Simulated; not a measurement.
**Interface layers in TaN/ZnO/TaN**

The clean TaN/ZnO/TaN junction against two with a changed interface. Both electrodes are TaN rock salt(111); the barrier is ZnO wurtzite(0001) (whole bilayers). In the first transport cell, after relaxation, the nearest pair of electrode and barrier is Ta–O at 2.05 Å, along the normal, at the lower face and Ta–Zn at 2.91 Å, at a slant, at the upper one. Added layers are forced onto the same net, whatever their own spacing. All share a net of side 3.125 Å, which strains the lower electrode by +0.0 % and the barrier by -5.0 %, against typed lattice constants near PBE's. The first steps treat the bulk electrodes alone.

Main program and level: unnamed code; PBE DFT, plane waves, PAW files, in the first sound run; inputs show where later runs differ.

### 1. The structure

The structure is cubic, space group Fm-3m (No. 225). Conventional cell: a = 4.420 Å, b = 4.420 Å, c = 4.420 Å, α = 90.00°, β = 90.00°, γ = 90.00°. Nearest to Ta lie 6 N at 2.21 Å. N has 6 Ta at 2.21 Å nearest. Farther neighbours and most contacts between anions are not listed.

### 2. Layer spacing of the electrode

The electrode is held to the junction's net and relaxed along the normal; its spacing is used for the ideal lead layers.

input.yaml reads:

```yaml
crystal:
  lattice:
    - [3.125, 0.0, 0.0]
    - [-1.5625, 2.7063293868, 0.0]
    - [0.0, 0.0, 7.6563709557]
  atoms:
    - { symbol: Ta, position: [0.0, 0.0, 0.0] }
    - { symbol: "N", position: [0.3333333333, 0.6666666667, 0.1666666667] }
    - { symbol: Ta, position: [0.6666666667, 0.3333333333, 0.3333333333] }
    - { symbol: "N", position: [0.0, 0.0, 0.5] }
    - { symbol: Ta, position: [0.3333333333, 0.6666666667, 0.6666666667] }
    - { symbol: "N", position: [0.6666666667, 0.3333333333, 0.8333333333] }
kpoints:
  mp_grid: { grid: [12, 12, 4] }
scf:
  occupations: { method: fermi_dirac, width: 0.1 }
  max_iter: 150
hamiltonian:
  xc: pbe
relax:
  f_tol: 0.01
  max_steps: 40
  cell: { fix: [a, b, angles] }
```

Launch:

```console
> dft run input.yaml --threads 8 --pin off --max-ram 24576MiB --backend cpu --events-out ev --progress --plain --runs-dir out
```

Numbers of over 12 decimals in the logs are rounded to 6 here.

Log:

```text
Engine: dft, aarch64-unknown-linux-gnu
Pseudopotentials: kind: paw
Pseudopotential: Ta, paw, valence charge 13, recommended cutoff 420 eV (normal), Ta.paw
Pseudopotential: N, paw, valence charge 5, recommended cutoff 420 eV (normal), N.paw
Functional definition: PBE
  parameter kappa = 0.804
  parameter beta = 0.066725
  exchange = pbe_x(kappa = kappa, mu = beta*pi^2/3)
  correlation = pbe_c(beta = beta)
Crystal: 6 atoms, lattice volume = 64.752 Å³
Basis set: ecut = 420 eV, 1249 PW (Γ), exchange–correlation on 48×48×108 points (8 copies of the dense FFT grid, shifted against one another)
Bands: 33, of which v1, the nominal top of the filled ones, is band 27 counted from 1 (26 counted from 0)
Symmetry: 36 space group operations
Space group: R-3m (ITA 166), of the structure as read, at distance tolerance 4.0e-5 Å
k-points: 69 of 576
Non-local potential: Ta, projectors of the file, l = 0: 3, l = 1: 2, l = 2: 2, l = 3: 1
Non-local potential: N, projectors of the file, l = 0: 2, l = 1: 2, l = 2: 1
PAW form: soft (Blöchl's): semilocal exchange-correlation on the pseudo side does not see the compensation charge
PAW one-centre angular grid: Ta, 590 points (default); XC on 64 Gauss nodes
PAW one-centre angular grid: N, 110 points (default); XC on 64 Gauss nodes
Initial density: superposition of atomic densities (neutral atoms: chi_scale 0, normalization atom), corrected by the library's trained network
Initial wavefunctions: pseudopotential atomic-orbital guess
Functional: x = pbe(κ = 0.804, μ = 0.219515), c = pbe(β = 0.066725)
SCF iter   1: F=—  HF=-30953.796627 eV  |F-HF|=—  |Δ(HF+E_count)|=         —  Δρ=1.76e-3  dr2=9.64e-4  ethr=1.77e-3  ⟨swp⟩=5.5  Hψ=20017  notcnv=0  defer=12
automatic band count: the SCF goes on with 39 bands, as 33 were too few: the levels above may hold too much charge
preconditioner: auto → Kerker (q_TF=auto, 2.647 Å⁻¹)  [metal: Δε(μ)=0.038 eV  Ē_g=10.864 eV  σ=0.100 eV  W_gap=0.09  n_scr=24 (ndim 8)  ℏωp=25.3 eV  f_vac=0.000  D(μ)=2.42/eV (n_scr^D=24)]
SCF iter   2: F=—  HF=-30953.796590 eV  |F-HF|=—  |Δ(HF+E_count)|=   3.73e-5  Δρ=9.58e-4  dr2=2.17e-4  ethr=1.79e-6  ⟨swp⟩=2.1  Hψ=5111  notcnv=0  defer=11
SCF iter   3: F=—  HF=-30953.796950 eV  |F-HF|=—  |Δ(HF+E_count)|=   3.60e-4  Δρ=1.79e-4  dr2=1.54e-5  ethr=4.01e-7  ⟨swp⟩=2.0  Hψ=3438  notcnv=0  defer=11
SCF iter   4: F=—  HF=-30953.796990 eV  |F-HF|=—  |Δ(HF+E_count)|=   4.05e-5  Δρ=5.21e-5  dr2=1.12e-6  ethr=2.85e-8  ⟨swp⟩=2.3  Hψ=3463  notcnv=0  defer=11
iter 5 did not close the SCF: its close was put off for the readings that it lacked (scf_convergence_deferred on its scf_iter line)
SCF iter   5: F=-30953.796990 eV  HF=-30953.796990 eV  |F-HF|=8.73e-9  |Δ(HF+E_count)|=   2.25e-7  Δρ=6.37e-6  dr2=1.29e-8  ethr=2.07e-9  ⟨swp⟩=3.0  Hψ=4742  notcnv=0  defer=11
SCF iter   6: F=-30953.796990 eV  HF=-30953.796990 eV  |F-HF|=1.56e-10  |Δ(HF+E_count)|=   1.07e-8  Δρ=1.04e-6  dr2=2.74e-10  ethr=2.39e-11  ⟨swp⟩=2.0  Hψ=7700  notcnv=0
SCF 1 converged in 6 iterations: F = -30953.796990 eV  dr2 = 2.74e-10
  greatest PAW one-centre occupation: 0.999 electrons in one spin orbital (limit 2), on the Ta atom at site 4 (counted from 0), in its partial waves of l = 0
relax step   1: F+E_penalty+E_count = -30953.79699038 eV  Δ(F+E_penalty+E_count) = +0.000e0 eV  max|allowed force component| = 1.579e-26 eV/Å  Δτ_max = 0.0000 Å  P = -0.510 GPa  Ω = 64.752 Å³  fix = [a, b, alpha, beta, gamma]  reactions: a -0.257, b -0.257 GPa  (6 SCF iters, dr2 threshold 1.00e-7 eV, accepted)
Crystal: 6 atoms, lattice volume = 64.537 Å³
Bands: 39, of which v1, the nominal top of the filled ones, is band 27 counted from 1 (26 counted from 0)
Initial density: handed on by an earlier stage of this run
Initial wavefunctions: those handed on with the density
iter 1 solved again at ethr=5.65e-7 eV; its pass at ethr=3.10e-3 eV (dr2=3.05e-4 eV) is discarded
SCF iter   1: F=—  HF=-30953.798107 eV  |F-HF|=—  |Δ(HF+E_count)|=         —  Δρ=7.00e-4  dr2=3.19e-4  ethr=5.65e-7  ⟨swp⟩=2.5  Hψ=11198  notcnv=0
preconditioner: auto → Kerker (q_TF=auto, 2.648 Å⁻¹)  [metal: Δε(μ)=0.031 eV  Ē_g=10.907 eV  σ=0.100 eV  W_gap=0.08  n_scr=24 (ndim 8)  ℏωp=25.3 eV  f_vac=0.000  D(μ)=2.40/eV (n_scr^D=24)]
SCF iter   2: F=—  HF=-30953.798096 eV  |F-HF|=—  |Δ(HF+E_count)|=   1.11e-5  Δρ=3.39e-4  dr2=8.31e-5  ethr=5.65e-7  ⟨swp⟩=1.6  Hψ=2751  notcnv=0
SCF iter   3: F=—  HF=-30953.798069 eV  |F-HF|=—  |Δ(HF+E_count)|=   2.66e-5  Δρ=6.68e-5  dr2=3.69e-6  ethr=1.54e-7  ⟨swp⟩=2.4  Hψ=3408  notcnv=0
iter 4 did not close the SCF: its close was put off for the readings that it lacked (scf_convergence_deferred on its scf_iter line)
SCF iter   4: F=-30953.798068 eV  HF=-30953.798068 eV  |F-HF|=3.54e-8  |Δ(HF+E_count)|=   1.06e-6  Δρ=1.59e-5  dr2=9.82e-8  ethr=6.83e-9  ⟨swp⟩=2.5  Hψ=3877  notcnv=0
iter 5 did not close the SCF: its close was put off for the readings that it lacked (scf_convergence_deferred on its scf_iter line)
SCF iter   5: F=-30953.798068 eV  HF=-30953.798068 eV  |F-HF|=9.46e-11  |Δ(HF+E_count)|=   4.13e-9  Δρ=1.94e-6  dr2=1.57e-9  ethr=1.82e-10  ⟨swp⟩=2.2  Hψ=3641  notcnv=0
SCF iter   6: F=-30953.798068 eV  HF=-30953.798068 eV  |F-HF|=1.46e-11  |Δ(HF+E_count)|=  2.98e-10  Δρ=2.02e-7  dr2=2.11e-11  ethr=2.91e-12  ⟨swp⟩=1.0  Hψ=6767  notcnv=0
SCF 2 converged in 6 iterations: F = -30953.798068 eV  dr2 = 2.11e-11
relax step   2: F+E_penalty+E_count = -30953.79806828 eV  Δ(F+E_penalty+E_count) = -1.078e-3 eV  max|allowed force component| = 1.672e-27 eV/Å  Δτ_max = 0.0000 Å  P = +0.596 GPa  Ω = 64.537 Å³  energy of the carried Pulay correction = +6.702e-4 eV  fix = [a, b, alpha, beta, gamma]  reactions: a +0.687, b +0.687 GPa  (6 SCF iters, dr2 threshold 6.00e-7 eV, accepted)
Crystal: 6 atoms, lattice volume = 64.600 Å³
iter 1 solved again at ethr=4.87e-8 eV; its pass at ethr=3.10e-3 eV (dr2=2.63e-5 eV) is discarded
SCF iter   1: F=—  HF=-30953.797909 eV  |F-HF|=—  |Δ(HF+E_count)|=         —  Δρ=2.04e-4  dr2=2.73e-5  ethr=4.87e-8  ⟨swp⟩=2.5  Hψ=10853  notcnv=0
preconditioner: auto → Kerker (q_TF=auto, 2.648 Å⁻¹)  [metal: Δε(μ)=0.028 eV  Ē_g=10.895 eV  σ=0.100 eV  W_gap=0.07  n_scr=24 (ndim 8)  ℏωp=25.3 eV  f_vac=0.000  D(μ)=2.40/eV (n_scr^D=24)]
SCF iter   2: F=—  HF=-30953.797956 eV  |F-HF|=—  |Δ(HF+E_count)|=   4.72e-5  Δρ=9.88e-5  dr2=7.07e-6  ethr=4.87e-8  ⟨swp⟩=1.6  Hψ=2764  notcnv=0
iter 3 did not close the SCF: its close was put off for the readings that it lacked (scf_convergence_deferred on its scf_iter line)
SCF iter   3: F=-30953.797954 eV  HF=-30953.797954 eV  |F-HF|=1.68e-7  |Δ(HF+E_count)|=   2.26e-6  Δρ=1.96e-5  dr2=3.18e-7  ethr=1.31e-8  ⟨swp⟩=2.4  Hψ=3395  notcnv=0
iter 4 did not close the SCF: its close was put off for the readings that it lacked (scf_convergence_deferred on its scf_iter line)
SCF iter   4: F=-30953.797954 eV  HF=-30953.797954 eV  |F-HF|=3.04e-9  |Δ(HF+E_count)|=   9.26e-8  Δρ=4.65e-6  dr2=8.41e-9  ethr=5.89e-10  ⟨swp⟩=2.4  Hψ=3874  notcnv=0
iter 5 did not close the SCF: its close was put off for the readings that it lacked (scf_convergence_deferred on its scf_iter line)
SCF iter   5: F=-30953.797954 eV  HF=-30953.797954 eV  |F-HF|=1.46e-11  |Δ(HF+E_count)|=  4.04e-10  Δρ=5.62e-7  dr2=1.33e-10  ethr=1.56e-11  ⟨swp⟩=2.2  Hψ=3601  notcnv=0
SCF iter   6: F=-30953.797954 eV  HF=-30953.797954 eV  |F-HF|=0.00e0  |Δ(HF+E_count)|=  1.46e-11  Δρ=5.74e-8  dr2=1.55e-12  ethr=1.00e-12  ⟨swp⟩=1.0  Hψ=5660  notcnv=0
SCF 3 converged in 6 iterations: F = -30953.797954 eV  dr2 = 1.55e-12
relax step   3: F+E_penalty+E_count = -30953.79795373 eV  Δ(F+E_penalty+E_count) = +1.146e-4 eV  max|allowed force component| = 1.135e-26 eV/Å  Δτ_max = 0.0000 Å  P = +0.273 GPa  Ω = 64.600 Å³  energy of the carried Pulay correction = +4.756e-4 eV  fix = [a, b, alpha, beta, gamma]  reactions: a +0.412, b +0.412 GPa  (6 SCF iters, dr2 threshold 4.32e-7 eV, accepted)
Initial wavefunctions: pseudopotential atomic-orbital guess (no wavefunctions were taken with the density)
iter 1 solved again at ethr=4.61e-8 eV; its pass at ethr=3.10e-3 eV (dr2=2.49e-5 eV) is discarded
SCF iter   1: F=—  HF=-30953.797525 eV  |F-HF|=—  |Δ(HF+E_count)|=         —  Δρ=1.38e-5  dr2=1.59e-8  ethr=4.61e-8  ⟨swp⟩=3.2  Hψ=17505  notcnv=0
preconditioner: auto → Kerker (q_TF=auto, 2.648 Å⁻¹)  [metal: Δε(μ)=0.027 eV  Ē_g=10.896 eV  σ=0.100 eV  W_gap=0.07  n_scr=24 (ndim 8)  ℏωp=25.3 eV  f_vac=0.000  D(μ)=2.40/eV (n_scr^D=24)]
SCF iter   2: F=—  HF=-30953.797576 eV  |F-HF|=—  |Δ(HF+E_count)|=   5.16e-5  Δρ=7.55e-6  dr2=4.06e-9  ethr=2.94e-11  ⟨swp⟩=2.3  Hψ=4685  notcnv=0
SCF iter   3: F=—  HF=-30953.797576 eV  |F-HF|=—  |Δ(HF+E_count)|=   1.36e-8  Δρ=6.51e-7  dr2=1.05e-10  ethr=7.51e-12  ⟨swp⟩=2.0  Hψ=3730  notcnv=0
iter 4 did not close the SCF: its close was put off for the readings that it lacked (scf_convergence_deferred on its scf_iter line)
SCF iter   4: F=-30953.797576 eV  HF=-30953.797576 eV  |F-HF|=2.55e-11  |Δ(HF+E_count)|=  2.91e-11  Δρ=1.47e-7  dr2=2.91e-12  ethr=1.00e-12  ⟨swp⟩=1.0  Hψ=2691  notcnv=0
iter 5 did not close the SCF: its close was put off for the readings that it lacked (scf_convergence_deferred on its scf_iter line)
SCF iter   5: F=-30953.797576 eV  HF=-30953.797576 eV  |F-HF|=2.55e-11  |Δ(HF+E_count)|=  3.64e-11  Δρ=2.34e-8  dr2=2.28e-13  ethr=1.00e-12  ⟨swp⟩=1.0  Hψ=2691  notcnv=0
iter 6 did not close the SCF: its close was put off for the readings that it lacked (scf_convergence_deferred on its scf_iter line)
SCF iter   6: F=-30953.797576 eV  HF=-30953.797576 eV  |F-HF|=7.28e-12  |Δ(HF+E_count)|=  7.28e-12  Δρ=5.84e-9  dr2=1.96e-14  ethr=1.00e-12  ⟨swp⟩=1.0  Hψ=2691  notcnv=0
iter 7 did not close the SCF: its close was put off for the readings that it lacked (scf_convergence_deferred on its scf_iter line)
SCF iter   7: F=-30953.797576 eV  HF=-30953.797576 eV  |F-HF|=7.28e-12  |Δ(HF+E_count)|=  7.28e-12  Δρ=2.50e-9  dr2=2.27e-15  ethr=1.00e-12  ⟨swp⟩=1.0  Hψ=2691  notcnv=0
SCF iter   8: F=-30953.797576 eV  HF=-30953.797576 eV  |F-HF|=3.64e-12  |Δ(HF+E_count)|=  3.64e-12  Δρ=3.52e-10  dr2=7.04e-17  ethr=1.00e-12  ⟨swp⟩=1.0  Hψ=5660  notcnv=0
SCF 4 converged in 8 iterations: F = -30953.797576 eV  dr2 = 7.04e-17
relax step   4: F+E_penalty+E_count = -30953.79757632 eV  Δ(F+E_penalty+E_count) = +3.774e-4 eV  max|allowed force component| = 3.125e-28 eV/Å  Δτ_max = 0.0000 Å  P = +0.262 GPa  Ω = 64.600 Å³  fix = [a, b, alpha, beta, gamma]  reactions: a +0.406, b +0.406 GPa  stress off target by 2.43e-2 GPa on what of the cell is left free  SCF on the basis re-selected at this cell (its energy is not comparable with the rows above)  (8 SCF iters)
basis re-selected at this cell: Δ(F+E_penalty+E_count) = +3.774e-4 eV, ΔP = -0.011 GPa vs the last step (what re-selecting the basis moved, of the pressure what is left beyond the Pulay correction that the steps carried, after the strain that the cell walked since its last selection, with what the two solves' SCF thresholds leave and, on support functions, any second-order correction that the steps lacked; it is no m [...]
SCF converged after 8 iterations
Free energy (F): -30953.797576 eV
Harris-Foulkes:  -30953.797576 eV  (|F-HF|=3.64e-12)
Internal energy: -30953.717320 eV  (E = F + TS)
E sigma→0 (E₀):  -30953.757448 eV
Entropy (-TS):   -0.080257 eV (-13.376 meV/atom)
Fermi energy:    21.404148 eV
--- Per-component energies (eV) ---
  E_band       = -146.753418
  E_kinetic    = 1501.407393
  E_local      = -1775.215387  (includes V_loc(G=0)·N_el)
  E_nonlocal   = 179.489284
  E_hartree    = 596.340433
  E_xc         = -839.914233
  E_vxc        = -847.326766  (∫ρ·V_xc dr)
  E_paw        = -25572.698512  (= ΣΔE_a)
  E_vpaw       = -397.789273  (= ΣTr[D̂ρ^β])
  E_aug_tail   = 0.000466  (compensation charges beyond the density's cutoff)
  E_ewald      = -5043.126764
  E_smearing   = -0.080257  (= −TS)
  E_closure    = 0.000000  (closes the sum)
  Σ components = -30953.797576   (vs F -30953.797576, Δ=0.00e0)
--- Forces (eV/Å), atoms counted from 1 ---
  atom   1  Ta     0.00000000     0.00000000     0.00000000
  atom   2  N      0.00000000     0.00000000     0.00000000
  atom   3  Ta    -0.00000000    -0.00000000    -0.00000000
  atom   4  N      0.00000000     0.00000000     0.00000000
  atom   5  Ta     0.00000000     0.00000000     0.00000000
  atom   6  N     -0.00000000    -0.00000000     0.00000000
  max |Σ_I F_I| component: 1.15e-28 eV/Å
--- Stress (GPa, compression-positive) ---
        0.405565      -0.000000       0.000000
       -0.000000       0.405565      -0.000000
       -0.000000      -0.000000      -0.024332
  P = ⅓ Tr σ = 0.2623 GPa (2.623 kbar)
--- Relaxed structure (3 steps of the walk, 3 accepted, 1 SCFs on fresh bases) ---
  F+E_penalty+E_count = -30953.79757632 eV   max|allowed force component| = 3.125e-28 eV/Å   (the final SCF, on the basis selected at the relaxed cell)
  cell:  # Å, volume = 64.5995 Å³
    - [3.125000, 0, 0]
    - [-1.562500, 2.706329, 0]
    - [0, 0, 7.638333]
  atoms:
    - { symbol: Ta, position: [0, 0, 0] }
    - { symbol: N, position: [0.333333, 0.666667, 0.166667] }
    - { symbol: Ta, position: [0.666667, 0.333333, 0.333333] }
    - { symbol: N, position: [0, 0, 0.5] }
    - { symbol: Ta, position: [0.333333, 0.666667, 0.666667] }
    - { symbol: N, position: [0.666667, 0.333333, 0.833333] }
```

It took 4.5 s on 8 threads of Arm Neoverse V2, shared host; peak memory 0.52 GiB.

Relaxation path:

| step | energy less that of the first step (eV) | largest force component (eV/Å) | pressure (GPa) | volume (Å³) |
| --- | --- | --- | --- | --- |
| 1 | 0.0000 | 0.0000 | -0.51 | 64.75 |
| 2 | -0.0011 | 0.0000 | 0.60 | 64.54 |
| 3 | -0.0010 | 0.0000 | 0.27 | 64.60 |
| 4* | -0.0006 | 0.0000 | 0.26 | 64.60 |

Relaxation steps marked * repeat the geometry before them on a plane-wave basis chosen anew for their cell, so energy and pressure can jump there.

Forces are held to the 36 operations that the run works with; a distortion that breaks them can't arise in this run.

| cell as run | before | after | change |
| --- | --- | --- | --- |
| a (Å) | 3.125 | 3.125 | -0.0 % |
| b (Å) | 3.125 | 3.125 | -0.0 % |
| c (Å) | 7.656 | 7.638 | -0.2 % |
| volume (Å³/atom) | 10.79 | 10.77 | -0.2 % |

Final coordinates:

```xyz
6
Lattice="3.1250 0.0000 0.0000 -1.5625 2.7063 0.0000 0.0000 0.0000 7.6383" Properties=species:S:1:pos:R:3 pbc="T T T"
Ta    0.0000    0.0000    0.0000
N     0.0000    1.8042    1.2731
Ta    1.5625    0.9021    2.5461
N     0.0000    0.0000    3.8192
Ta    0.0000    1.8042    5.0922
N     1.5625    0.9021    6.3653
```

This step gave:

```
free energy  : -30953.7976 eV
Fermi energy : 21.40 eV
pressure     : 0.2623 GPa
```

(Part 1 of 6 ends here.)

[Logs are printed without paths, hosts, clocks, repeated set-up lines and the standing remarks that a program may print on its own settings, such as how far it seeks lower states.]

[Hosts, paths, dates, database ids (printed as entryN), source tags and the programs' standing remarks are cut or masked in the printed files.]
